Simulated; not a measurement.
# How many bands does the GW gap of SnH5CN2Cl3 (CH(NH2)2SnCl3) need?

Aim: see how the G0W0 gap of SnH5CN2Cl3 (CH(NH2)2SnCl3) on PBE moves with empty bands and screening cutoff, and what each rung costs.

Program: an electronic-structure code. Level of theory: G0W0 on PBE, plane waves, PAW. Results are calculated unless marked as measured.

The structure was built from a prototype and need not be the compound's stable phase.

**1. Starting point**

The cell holds 12 atoms: 1 C, 5 H, 2 N, 1 Sn and 3 Cl. Its edges and angles: a = 5.779 Å, b = 5.903 Å, c = 5.779 Å, α = 91.1°, β = 79.3°, γ = 88.9°.

As a file:

```cif
data_structure
_symmetry_space_group_name_H-M 'Cm'
_symmetry_Int_Tables_number 8
_cell_length_a 7.3727
_cell_length_b 8.9010
_cell_length_c 5.9030
_cell_angle_alpha 90.000
_cell_angle_beta 91.659
_cell_angle_gamma 90.000
_cell_volume 387.21
loop_
_atom_site_label
_atom_site_type_symbol
_atom_site_symmetry_multiplicity
_atom_site_Wyckoff_symbol
_atom_site_fract_x
_atom_site_fract_y
_atom_site_fract_z
_atom_site_occupancy
C1 C 2 a 0.48087 0.50000 0.05683 1
H1 H 2 a 0.42639 0.50000 0.22641 1
N1 N 4 b 0.01146 0.86973 0.96130 1
H2 H 4 b 0.98899 0.77200 0.04644 1
H3 H 4 b 0.06929 0.86007 0.80569 1
Sn1 Sn 2 a 0.98562 0.50000 0.50784 1
Cl1 Cl 4 b 0.73488 0.70531 0.49761 1
Cl2 Cl 2 a 0.99633 0.50000 0.06898 1
```

The structure was relaxed with PBE-D3(BJ). The runs that relaxed it are not among those shown. The default PAW set here is soft_2. Its files were made with PBE.

**2. 204 empty bands, screening to 60 eV**

Now the one-shot GW correction: screening in the RPA, then the self-energy of the levels asked for.

Input file input.yaml:

```yaml
crystal:
  lattice:
    - [5.7534106094, 0.0565224382, 0.5406424778]
    - [0.0565224382, 5.90242698, -0.0568665485]
    - [0.5406424778, -0.0568665485, 5.7531585966]
  atoms:
    - { symbol: C, position: [-0.0191334501, 0.9431655685, 0.0184933553] }
    - { symbol: H, position: [-0.0739214706, 0.7735878585, 0.0726635793] }
    - { symbol: "N", position: [0.8811961059, 0.0386980002, 0.8576262367] }
    - { symbol: "N", position: [0.1416099037, 0.0379622342, 0.1189826655] }
    - { symbol: H, position: [0.7609904345, 0.9535642949, -0.2176228289] }
    - { symbol: H, position: [0.2163219181, 0.9521680437, 0.2390893465] }
    - { symbol: H, position: [0.9293553354, 0.1943144251, 0.7901437977] }
    - { symbol: H, position: [0.2096843313, 0.1934640174, 1.071221361] }
    - { symbol: Sn, position: [0.4858416495, 0.492158811, 0.5139655596] }
    - { symbol: Cl, position: [0.4401893673, 0.5023865847, -0.0302046197] }
    - { symbol: Cl, position: [0.4967408958, -0.068976636, 0.5034459874] }
    - { symbol: Cl, position: [0.0299730751, 0.5030263699, 0.5592068357] }
kpoints:
  mp_grid: { grid: [4, 4, 4] }
hamiltonian:
  xc: pbe
scf:
  occupations: { method: fixed }
gw:
  n_empty_bands: 204
  ecut_chi: 60
  qp_bands: [v4, c4]
  qp_kpoints: band_edges
  screening: { model: contour_deformation }
```

Command:

```
> dft run input.yaml --threads 3 --pin off --max-ram 92160MiB --backend cuda --events-out ev --progress --plain --runs-dir out --devices 1 --max-vram 13GiB  # rebuilt from the run's record
```

Numbers of over 12 decimals in the logs are rounded to 6 here.

What it wrote:

```text
GPUs: using 1 of 1 available (devices: 1).
Engine: dft, x86_64-unknown-linux-gnu
Pseudopotentials: kind: paw
Pseudopotential: C, paw, valence charge 4, recommended cutoff 420 eV (normal), C.paw
Pseudopotential: H, paw, valence charge 1, recommended cutoff 420 eV (normal), H.paw
Pseudopotential: N, paw, valence charge 5, recommended cutoff 420 eV (normal), N.paw
Pseudopotential: Sn, paw, valence charge 14, recommended cutoff 420 eV (normal), Sn.paw
Pseudopotential: Cl, paw, valence charge 7, recommended cutoff 420 eV (normal), Cl.paw
Functional definition: PBE
  parameter kappa = 0.804
  parameter beta = 0.066725
  exchange = pbe_x(kappa = kappa, mu = beta*pi^2/3)
  correlation = pbe_c(beta = beta)
device memory: the entry about to start is reckoned to put 2.5 GiB on a device that reports 33.9 GiB free (of which the cap on the GPU budget leaves the run 13.0 GiB)
GPU FFT provider: cuFFT
GPU libraries: cuBLAS 13.8.2, cuFFT 12.4.0, cuSOLVER 12.3.4
Crystal: 12 atoms, lattice volume = 193.606 Å³
Basis set: ecut = 420 eV, 3787 PW (Γ)
Bands: 39, of which v1, the nominal top of the filled ones, is band 27 counted from 1 (26 counted from 0)
Symmetry: 1 space group operations
Space group: P1 (ITA 1), of the structure as read, at distance tolerance 5.8e-5 Å
k-points: 36 of 64 (time reversal used)
Non-local potential: C, projectors of the file, l = 0: 2, l = 1: 2, l = 2: 1
Non-local potential: H, projectors of the file, l = 0: 2, l = 1: 1
Non-local potential: N, projectors of the file, l = 0: 2, l = 1: 2, l = 2: 1
Non-local potential: Sn, projectors of the file, l = 0: 2, l = 1: 2, l = 2: 2, l = 3: 2
Non-local potential: Cl, projectors of the file, l = 0: 2, l = 1: 2, l = 2: 2
PAW form: soft (Blöchl's): semilocal exchange-correlation on the pseudo side does not see the compensation charge
PAW one-centre angular grid: C, 110 points (default); XC on 64 Gauss nodes
PAW one-centre angular grid: H, 110 points (default); XC on 64 Gauss nodes
PAW one-centre angular grid: N, 110 points (default); XC on 64 Gauss nodes
PAW one-centre angular grid: Sn, 590 points (default); XC on 64 Gauss nodes
PAW one-centre angular grid: Cl, 110 points (default); XC on 64 Gauss nodes
Initial density: superposition of atomic densities (neutral atoms: chi_scale 0, normalization atom), corrected by the library's trained network
Initial wavefunctions: pseudopotential atomic-orbital guess
GPU buffer pool allocated for 64000 grid points (all kernels)
GPU transforms: local potential and band sums: pruned to the plane-wave sphere, on 40×40×40
Functional: x = pbe(κ = 0.804, μ = 0.219515), c = pbe(β = 0.066725)
SCF iter   1: F=—  HF=-10367.778668 eV  |F-HF|=—  |Δ(HF+E_count)|=         —  Δρ=3.29e-3  dr2=3.51e-2  ethr=1.77e-3  ⟨swp⟩=4.9  Hψ=5321  notcnv=0  defer=357
preconditioner: auto → Resta (q_TF=auto, 2.205 Å⁻¹)  ε∞=2.8  [insulator: Δε(μ)=2.381 eV  Ē_g=12.872 eV  n_scr=28 (ndim 8)  ℏωp=17.3 eV  f_vac=0.098  ε∞_Penn≈2.8]
SCF iter   2: F=—  HF=-10367.768283 eV  |F-HF|=—  |Δ(HF+E_count)|=   1.04e-2  Δρ=1.51e-3  dr2=8.32e-3  ethr=6.50e-5  ⟨swp⟩=2.0  Hψ=2268  notcnv=0  defer=360
SCF iter   3: F=—  HF=-10367.765571 eV  |F-HF|=—  |Δ(HF+E_count)|=   2.71e-3  Δρ=5.71e-4  dr2=1.20e-3  ethr=1.54e-5  ⟨swp⟩=2.1  Hψ=1828  notcnv=0  defer=360
SCF iter   4: F=—  HF=-10367.765363 eV  |F-HF|=—  |Δ(HF+E_count)|=   2.08e-4  Δρ=3.03e-4  dr2=1.81e-4  ethr=2.22e-6  ⟨swp⟩=2.0  Hψ=2004  notcnv=0  defer=360
SCF iter   5: F=—  HF=-10367.765353 eV  |F-HF|=—  |Δ(HF+E_count)|=   1.01e-5  Δρ=9.01e-5  dr2=1.58e-5  ethr=3.35e-7  ⟨swp⟩=2.0  Hψ=1746  notcnv=0  defer=354
SCF iter   6: F=—  HF=-10367.765364 eV  |F-HF|=—  |Δ(HF+E_count)|=   1.04e-5  Δρ=1.88e-5  dr2=8.10e-7  ethr=2.92e-8  ⟨swp⟩=2.0  Hψ=1849  notcnv=0  defer=273
SCF iter   7: F=—  HF=-10367.765364 eV  |F-HF|=—  |Δ(HF+E_count)|=   8.99e-7  Δρ=1.11e-5  dr2=2.45e-7  ethr=1.85e-10  ⟨swp⟩=13.5  Hψ=8706  notcnv=0
SCF iter   8: F=-10367.765364 eV  HF=-10367.765364 eV  |F-HF|=2.24e-8  |Δ(HF+E_count)|=   2.71e-8  Δρ=4.82e-6  dr2=4.59e-8  ethr=1.85e-10  ⟨swp⟩=4.0  Hψ=3615  notcnv=0
SCF 1 converged in 8 iterations: F = -10367.765364 eV  dr2 = 4.59e-8
  greatest PAW one-centre occupation: 0.993 electrons in one spin orbital (limit 2), on the Sn atom at site 8 (counted from 0), in its partial waves of l = 2
device memory: the entry about to start is reckoned to put 3.2 GiB (of the 3.4 GiB reckoned in all, the device holds 0.2 GiB already) on a device that reports 29.4 GiB free (of which the cap on the GPU budget leaves the run 12.9 GiB)
NSCF: frozen V_eff on 36 k-points
the band table was solved once the SCF had ended and its energy, with any forces and stress, was formed, with the checks that follow a solve (5991 applications of the Hamiltonian). They found nothing against the state; the energy, forces and stress were not computed again (output.eigenvalues in the input reference)
device memory: the entry about to start is reckoned to put 5.1 GiB on a device that reports 23.9 GiB free (of which the cap on the GPU budget leaves the run 13.0 GiB)
NSCF: frozen V_eff on 36 k-points
G₀W₀ screening: q 1/36
[... further progress lines ...]
SCF converged after 8 iterations
Free energy (F): -10367.765364 eV
Harris-Foulkes:  -10367.765364 eV  (|F-HF|=2.24e-8)
Internal energy: -10367.765364 eV  (E = F + TS)
E sigma→0 (E₀):  -10367.765364 eV
Fermi energy:    2.239796 eV
--- Per-component energies (eV) ---
  E_band       = -410.342700
  E_kinetic    = 1090.006223
  E_local      = -3277.516326  (includes V_loc(G=0)·N_el)
  E_nonlocal   = 180.481674
  E_hartree    = 1357.061721
  E_xc         = -914.340395
  E_vxc        = -727.795498  (∫ρ·V_xc dr)
  E_paw        = -6468.562604  (= ΣΔE_a)
  E_vpaw       = -389.635780  (= ΣTr[D̂ρ^β])
  E_aug_tail   = -0.005901  (compensation charges beyond the density's cutoff)
  E_ewald      = -2334.889756
  E_smearing   = -0.000000  (= −TS)
  E_closure    = -0.000000  (closes the sum)
  Σ components = -10367.765364   (vs F -10367.765364, Δ=0.00e0)
--- Band table (eV; the first three rows and the last of 36) ---
  k-point 0: bands = [... 23 lower, 0.0886, 0.1676, 0.2011, 0.6091, 5.6107, 6.7033, 7.3982, 7.7759, ... 8 higher]
  k-point 1: bands = [... 23 lower, 0.0609, 0.1774, 0.2858, 0.7394, 5.6037, 6.3228, 7.1573, 7.4650, ... 8 higher]
  k-point 2: bands = [... 23 lower, 0.0861, 0.2000, 0.3697, 1.0746, 5.3397, 5.5913, 7.1360, 7.5074, ... 8 higher]
  k-point 35: bands = [... 23 lower, 0.2964, 0.4013, 0.4835, 2.2398, 4.5909, 4.8205, 5.1614, 5.5900, ... 8 higher]
--- G₀W₀: contour deformation, 6 samples at zero and on the imaginary axis and 2 off it, 64 q-points, 204 empty bands' worth ---
  eigenvalues of the whole cell's RPA ε∞ on this k-mesh (on a slab, of 1 + 4πα/V) = 3.0714, 3.5775, 3.8487; static W/v taken at q = 0 is 0.286619
  gw.qp_kpoints: band_edges: 36 of 36 stored k-points solved, in 2 passes; an edge of the gap read off the rows below is read off those points alone
  `?` marks the rows in doubt; gw_qp.tsv's column doubts and the gw_qp event give each row's grounds
    ik  band        ε_KS         Σx   Σc(E_QP)       V_xc       Z   E_QP_lin       E_QP  E_QP is
     0    24      0.0886   -20.5808     3.3773   -16.1882  0.7474    -0.9538    -0.9268  root
     0    25      0.1676   -20.5706     3.4286   -16.0894  0.7473    -0.9141    -0.8851  root
     0    26      0.2011   -20.5897     3.4241   -16.1269  0.7483    -0.8658    -0.8377  root
     0    27      0.6091   -20.1605     2.9994   -16.2355  0.7515    -0.3380    -0.3165  root
     0    28      5.6107    -8.8618    -3.6192   -14.4918  0.7954     7.7168     7.6215  root
     0    29      6.7033    -5.0618    -3.4068    -9.2372  0.8207     7.4821     7.4720  root
     0    30      7.3982    -7.8052    -3.7984   -12.5216  0.7656     8.3459     8.3162  root
     0    31      7.7759    -9.1217    -4.0417   -14.2093  0.7474     8.8710     8.8218  root
     1    24      0.0609   -20.5370     3.3868   -16.1208  0.7485    -0.9959    -0.9684  root
     1    25      0.1774   -20.5748     3.3904   -16.1574  0.7485    -0.8770    -0.8496  root
     1    26      0.2858   -20.7687     3.3408   -16.4198  0.7558    -0.7463    -0.7223  root
     1    27      0.7394   -19.6523     2.6568   -16.1383  0.7564    -0.1352    -0.1179  root
     1    28      5.6037    -8.9472    -3.6156   -14.5804  0.7950     7.7177     7.6213  root
     1    29      6.3228    -8.1732    -3.4380   -12.5093  0.7857     7.2402     7.2208  root
     1    30      7.1573    -6.1500    -3.5749   -10.5955  0.7996     8.0449     8.0278  root
     1    31      7.4650    -8.0730    -3.8534   -12.8865  0.7650     8.4589     8.4251  root
     2    24      0.0861   -20.5840     3.3860   -16.1692  0.7489    -0.9699    -0.9427  root
     2    25      0.2000   -20.5099     3.3949   -16.0882  0.7475    -0.8547    -0.8269  root
     2    26      0.3697   -20.9265     3.2908   -16.6630  0.7601    -0.6240    -0.6030  root
     2    27      1.0746   -18.9923     2.0443   -16.2318  0.7664     0.3481     0.3585  root
     2    28      5.3397    -8.4173    -3.2392   -12.5361  0.7942     6.2334     6.2192  root
     2    29      5.5913    -8.9923    -3.6049   -14.6119  0.7949     7.7018     7.6060  root
     2    30      7.1360    -7.5797    -3.7042   -12.1982  0.7729     8.0750     8.0503  root
     2    31      7.5074    -8.5632    -3.8712   -13.4431  0.7622     8.5549     8.5161  root
[...]
3    28      5.6730    -9.0660    -3.6493   -14.7607  0.7937     7.8208     7.7184  root ?
[...]
4    28      5.6612    -9.1452    -3.6435   -14.8454  0.7934     7.8219     7.7178  root ?
[...]
7    29      5.7421    -9.2760    -3.6959   -15.0668  0.7918     7.9505     7.8371  root ?
[...]
8    29      5.6809    -9.1729    -3.6525   -14.8827  0.7930     7.8430     7.7381  root ?
[...]
9    30      5.6307    -9.1335    -3.6255   -14.8093  0.7938     7.7832     7.6809  root ?
[...]
18    29      5.6822    -9.1758    -3.6532   -14.8870  0.7929     7.8452     7.7402  root ?
[...]
22    28      5.6623    -9.1466    -3.6441   -14.8478  0.7934     7.8236     7.7194  root ?
[...]
33    30      5.6332    -9.1393    -3.6268   -14.8178  0.7937     7.7876     7.6849  root ?
[...]
35    24      0.2964   -20.7488     3.3525   -16.3846  0.7512    -0.7406    -0.7153  root
    35    25      0.4013   -20.8217     3.3915   -16.4005  0.7500    -0.6550    -0.6285  root
    35    26      0.4835   -20.7493     3.3265   -16.4262  0.7504    -0.5377    -0.5131  root
    35    27      2.2398   -17.4532     1.1757   -15.7089  0.7834     1.6667     1.6712  root
    35    28      4.5909    -7.3228    -3.1186   -11.2043  0.8032     5.3629     5.3537  root
    35    29      4.8205    -7.9800    -3.1364   -11.9074  0.8003     5.6215     5.6114  root
    35    30      5.1614    -8.6314    -3.2213   -12.7963  0.8017     6.1201     6.1050  root
    35    31      5.5900    -8.9196    -3.6058   -14.4871  0.7946     7.6407     7.5516  root
```

The job ended after 76 s (1 × NVIDIA H100 80GB HBM3 (shared by 6 runs) with 3 threads of AMD EPYC 7R13 (Zen 3), shared host; peak memory 1.9 GiB; 2.2 min of CPU time).

Reading the cycles: dr2 is the Hartree energy of the density residual (eV), the measure of convergence; HF is the Harris–Foulkes estimate of the energy, which meets the free energy F at convergence.

Numbers from this step:

* bands summed: 231
* RPA ε∞ on this mesh (eigenvalues): 3.071, 3.578, 3.849
* plane waves in the screening matrix: 217
* q-points in the mesh: 64
* G0W0 gap on the mesh: 3.683 eV
* k of the valence top: -0.5, -0.5, -0.5
* k of the conduction bottom: -0.5, -0.5, -0.5
* starting gap on the mesh: 2.351 eV
* Z at the valence top: 0.7834
* Z at the conduction bottom: 0.8032
* least direct G0W0 gap on the computed points: 3.683 eV

The gap on the mesh goes from 2.35 eV to 3.68 eV, a correction of +1.33 eV. Between the two edge states, bare exchange in place of the xc potential would open the gap by 5.63 eV, and correlation takes back 4.29 eV.

**3. 807 empty bands, screening to 150 eV**

Another rung: the empty bands reach about as high as the screening cutoff, so the two stay in balance.

Edit input.yaml of step 2 so:

```diff
@@ -25,4 +25,4 @@
 gw:
-  n_empty_bands: 204
-  ecut_chi: 60
+  n_empty_bands: 807
+  ecut_chi: 150.0
   qp_bands: [v4, c4]
```

What it wrote:

```text
GPUs: using 1 of 1 available (devices: 1).
[...]
GPU FFT provider: cuFFT
GPU libraries: cuBLAS 13.8.2, cuFFT 12.4.0, cuSOLVER 12.3.4
Crystal: 12 atoms, lattice volume = 193.606 Å³
Basis set: ecut = 420 eV, 3787 PW (Γ)
Bands: 39, of which v1, the nominal top of the filled ones, is band 27 counted from 1 (26 counted from 0)
Symmetry: 1 space group operations
[...]
k-points: 36 of 64 (time reversal used)
[...]
GPU buffer pool allocated for 64000 grid points (all kernels)
[...]
SCF iter   1: F=—  HF=-10367.778668 eV  |F-HF|=—  |Δ(HF+E_count)|=         —  Δρ=3.29e-3  dr2=3.51e-2  ethr=1.77e-3  ⟨swp⟩=4.9  Hψ=5321  notcnv=0  defer=357
[...]
SCF iter   8: F=-10367.765364 eV  HF=-10367.765364 eV  |F-HF|=2.24e-8  |Δ(HF+E_count)|=   2.71e-8  Δρ=4.82e-6  dr2=4.59e-8  ethr=1.85e-10  ⟨swp⟩=4.0  Hψ=3615  notcnv=0
SCF 1 converged in 8 iterations: F = -10367.765364 eV  dr2 = 4.59e-8
[...]
NSCF: frozen V_eff on 36 k-points
[...]
G₀W₀ screening: q 1/36
[... further progress lines ...]
SCF converged after 8 iterations
Free energy (F): -10367.765364 eV
[...]
Internal energy: -10367.765364 eV  (E = F + TS)
E sigma→0 (E₀):  -10367.765364 eV
Fermi energy:    2.239796 eV
[...]
--- Band table (eV; the first three rows and the last of 36) ---
  k-point 0: bands = [... 23 lower, 0.0886, 0.1676, 0.2011, 0.6091, 5.6107, 6.7033, 7.3982, 7.7759, ... 8 higher]
  k-point 1: bands = [... 23 lower, 0.0609, 0.1774, 0.2858, 0.7394, 5.6037, 6.3228, 7.1573, 7.4650, ... 8 higher]
  k-point 2: bands = [... 23 lower, 0.0861, 0.2000, 0.3697, 1.0746, 5.3397, 5.5913, 7.1360, 7.5074, ... 8 higher]
  k-point 35: bands = [... 23 lower, 0.2964, 0.4013, 0.4835, 2.2398, 4.5909, 4.8205, 5.1614, 5.5900, ... 8 higher]
[...]
valence top: of the k-points left out ik 22 came nearest to being solved in a further pass, in band 27 (counted from 1, as in the quasiparticle table): it holds the edge there only if its correction is more favourable than any solved in that band by at least 1.299 eV; those differ by 0.279 eV
    conduction bottom: of the k-points left out ik 4 came nearest to being solved in a further pass, in band 28 (counted from 1, as in the quasiparticle table): it holds the edge there only if its correction is more favourable than any solved in that band by at least 1.070 eV; those differ by 1.060 eV
[...]
0    24      0.0886   -20.5808     3.0116   -16.1882  0.7407    -1.3473    -1.2924  root
     0    25      0.1676   -20.5706     3.0669   -16.0894  0.7408    -1.3040    -1.2467  root
     0    26      0.2011   -20.5897     3.0549   -16.1269  0.7416    -1.2635    -1.2068  root
     0    27      0.6091   -20.1605     2.6189   -16.2355  0.7447    -0.7446    -0.6970  root
     0    28      5.6107    -8.8618    -4.0990   -14.4918  0.7863     7.1866     7.1417  root
     0    29      6.7033    -5.0618    -3.5958    -9.2372  0.8180     7.2884     7.2829  root
     0    30      7.3982    -7.8052    -4.1071   -12.5216  0.7625     8.0189     8.0074  root
     0    31      7.7759    -9.1217    -4.4103   -14.2093  0.7440     8.4720     8.4532  root
[...]
35    28      4.5909    -7.3228    -3.3987   -11.2043  0.8009     5.0771     5.0736  root
    35    29      4.8205    -7.9800    -3.4454   -11.9074  0.7977     5.3060     5.3025  root
    35    30      5.1614    -8.6314    -3.5768   -12.7963  0.7981     5.7549     5.7495  root
    35    31      5.5900    -8.9196    -4.0872   -14.4871  0.7860     7.1121     7.0702  root
```

Elapsed: 5.7 min, on 1 × NVIDIA H100 80GB HBM3 (shared by 6 runs) with 3 threads; peak memory 6.8 GiB; 10 min of CPU time.

This step gave:

```yaml
bands_summed: 834
rpa_eps_infinity_on_this_mesh_eigenvalues: 3.062, 3.550, 3.820
plane_waves_in_the_screening_matrix: 803
q_points_in_the_mesh: 64
g0w0_gap_on_the_mesh: 3.861 eV
k_of_the_valence_top: -0.5, -0.5, -0.5
k_of_the_conduction_bottom: -0.5, -0.5, -0.5
starting_gap_on_the_mesh: 2.351 eV
z_at_the_valence_top: 0.7777
z_at_the_conduction_bottom: 0.8009
least_direct_g0w0_gap_on_the_computed_points: 3.861 eV
```

Against the run with 4×4×4 mesh, 204 empty bands, screening to 60 eV, the gap moves by +0.18 eV.

**4. The runs together**

Times are wall times on 1 × NVIDIA H100 80GB HBM3 (shared by 6 runs) with 3 threads of AMD EPYC 7R13 (Zen 3), shared host, good to a factor of about two.

```csv
mesh,files,frequency,bands summed,cutoff (eV),start (eV),G0W0 (eV),time,host memory (GiB)
4×4×4,default PAW,contour deformation,231,60,2.351,3.683,76 s,1.9
4×4×4,default PAW,contour deformation,834,150,2.351,3.861,5.7 min,6.8
```

The parts of the quasiparticle energy at the two band edges (eV; QP = start + Σx + Σc − Vxc):

```csv
run,edge,start,Σx,Σc,Vxc,Z,QP
231 bands,valence top,2.24,-17.45,1.18,-15.71,0.78,1.67
231 bands,conduction bottom,4.59,-7.32,-3.12,-11.20,0.80,5.35
834 bands,valence top,2.24,-17.45,0.72,-15.71,0.78,1.21
834 bands,conduction bottom,4.59,-7.32,-3.40,-11.20,0.80,5.07
```

**5. Summary of results**

| Property | Result |
| --- | --- |
| 231 bands, 60 eV | 3.683 eV |
| 834 bands, 150 eV | 3.861 eV |
| estimated limit in bands and cutoff | 3.93 eV |
| mesh and start | 4×4×4, PBE |

In words: A line in one over the bands through the two rungs gives 3.93 eV, +0.07 eV from the top rung; with two points alone it is an unchecked estimate. The rungs stand 0.25 eV (231 bands) and 0.07 eV (834 bands) from it. From 231 to 834 bands the gap moves by +0.18 eV while the time grows 4.5-fold. Σc changes by −0.46 eV at the valence top and −0.28 eV at the conduction bottom, so the levels themselves move more than the gap between them. The many-body steps are scalar-relativistic: spin-orbit coupling is not in them.

[Paths, hosts, dates, memory and timing lines, banners, echoed tables and standing remarks are left out of the program output.]

[Logs are printed without paths, hosts, clocks, repeated set-up lines and the standing remarks that a program may print on its own settings, such as how far it seeks lower states.]

[Runs of the session that timed out or met a known fault of the program may be left out.]

[Cells called generated may have been cut or substituted from an entry of the Crystallography Open Database or the Materials Project.]

[Hosts, paths, dates, database ids (printed as entryN), source tags and the programs' standing remarks are cut or masked in the printed files.]
